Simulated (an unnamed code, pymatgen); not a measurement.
# An unknown phase: cell and symmetry from its lines

A single-phase powder gives the lines below with neutrons of λ = 1.594 Å. It contains Pb, Si and C. Its calculated density is 9.16 g/cm³.

Simulated with pymatgen: kinematic powder neutron diffraction, constant wavelength, bound coherent scattering lengths of natural elements, Lorentz factor 1/(sin² θ cos θ), nuclear scattering alone; no thermal factor. Listed are lines of intensity 0.5 or more between 5° and 90°.

| 2θ (°) | I |
| --- | --- |
| 12.911 | 23.0 |
| 25.991 | 1.4 |
| 29.096 | 4.5 |
| 29.832 | 12.8 |
| 31.948 | 10.5 |
| 35.222 | 100.0 |
| 39.405 | 32.0 |
| 39.426 | 6.4 |
| 44.292 | 1.6 |
| 49.740 | 40.5 |
| 51.579 | 60.9 |
| 53.406 | 9.6 |
| 53.454 | 5.3 |
| 55.661 | 16.6 |
| 58.648 | 1.9 |
| 60.314 | 1.3 |
| 60.730 | 3.7 |
| 61.968 | 3.4 |
| 64.001 | 36.6 |
| 66.790 | 13.6 |
| 66.804 | 16.2 |
| 68.413 | 6.8 |
| 68.788 | 17.6 |
| 70.292 | 0.8 |
| 74.473 | 22.3 |
| 77.473 | 18.9 |
| 79.309 | 10.2 |
| 83.300 | 1.7 |
| 83.664 | 5.0 |
| 83.743 | 10.5 |
| 84.757 | 4.6 |
| 84.848 | 3.8 |
| 86.573 | 51.0 |
| 89.110 | 19.5 |

Find the lattice, the cell and the symmetry.

The lines index on hexagonal axes, where 1/d² = 4(h² + hk + k²)/(3a²) + l²/c². Least squares over the listed lines gives 4/(3a²) = 0.099329 and 1/c² = 0.004975 Å⁻².

| 2θ (°) | 1/d² obs | hkl | 1/d² calc |
| --- | --- | --- | --- |
| 12.911 | 0.01990 | 002 | 0.01990 |
| 25.991 | 0.07961 | 004 | 0.07961 |
| 29.096 | 0.09933 | 100 | 0.09933 |
| 29.832 | 0.10431 | 101 | 0.10430 |
| 31.948 | 0.11923 | 102 | 0.11923 |
| 35.222 | 0.14411 | 103 | 0.14411 |
| 39.405 | 0.17893 | 104 | 0.17894 |
| 39.426 | 0.17912 | 006 | 0.17911 |
| 44.292 | 0.22371 | 105 | 0.22371 |
| 49.740 | 0.27845 | 106 | 0.27844 |
| 51.579 | 0.29798 | 110 | 0.29799 |
| 53.406 | 0.31789 | 112 | 0.31789 |
| 53.454 | 0.31842 | 008 | 0.31843 |
| 55.661 | 0.34312 | 107 | 0.34312 |
| 58.648 | 0.37760 | 114 | 0.37759 |
| 60.314 | 0.39731 | 200 | 0.39732 |
| 60.730 | 0.40229 | 201 | 0.40229 |
| 61.968 | 0.41721 | 202 | 0.41722 |
| 64.001 | 0.44209 | 203 | 0.44210 |
| 66.790 | 0.47693 | 204 | 0.47692 |
| 66.804 | 0.47710 | 116 | 0.47710 |
| 68.413 | 0.49754 | 0 0 10 | 0.49754 |
| 68.788 | 0.50234 | 109 | 0.50234 |
| 70.292 | 0.52170 | 205 | 0.52170 |
| 74.473 | 0.57643 | 206 | 0.57643 |
| 77.473 | 0.61641 | 118 | 0.61641 |
| 79.309 | 0.64112 | 207 | 0.64111 |
| 83.300 | 0.69531 | 210 | 0.69531 |
| 83.664 | 0.70027 | 211 | 0.70028 |
| 83.743 | 0.70135 | 1 0 11 | 0.70135 |
| 84.757 | 0.71521 | 212 | 0.71521 |
| 84.848 | 0.71646 | 0 0 12 | 0.71646 |
| 86.573 | 0.74009 | 213 | 0.74008 |
| 89.110 | 0.77492 | 214 | 0.77491 |

Cell: a = 3.6638 Å, c = 14.1770 Å; volume 164.8 Å³.

In the true structure no condition holds for general hkl: the lattice is primitive. Further conditions: hhl: l=2n (conditions on zones mark glide planes, those on rows screw axes). Absences alone leave P31c, P-31c, P6_3mc, P-62c and P6_3/mmc; intensities must choose among them.

The cell's mass is ρV/1.6605 = 909 u, which 2 × SiPb2C (454.50 u each) matches.

The structure behind the pattern is SiPb₂C in P6_3/mmc (no. 194):

| site | atom | x | y | z |
| --- | --- | --- | --- | --- |
| 4f | Pb | 2/3 | 1/3 | 0.9011 |
| 2d | Si | 1/3 | 2/3 | 3/4 |
| 2a | C | 0 | 0 | 0 |

The structure is made up (other elements in a known structure type) and was relaxed with DFT (r2SCAN) in that symmetry; it need not be stable.

Measured cost of the runs behind these results (SiPb2C), all on 4 threads of Arm Neoverse N1, shared host:

| program | run | level | atoms | k-mesh | cutoff | wall time |
| --- | --- | --- | --- | --- | --- | --- |
| pymatgen | neutron powder pattern | – | – | – | – | 2 s |
| unnamed code | cell relaxation | r2SCAN | 8 | 9×9×2 | 500 eV | 63 s |

[A formula made up here can match a known compound.]
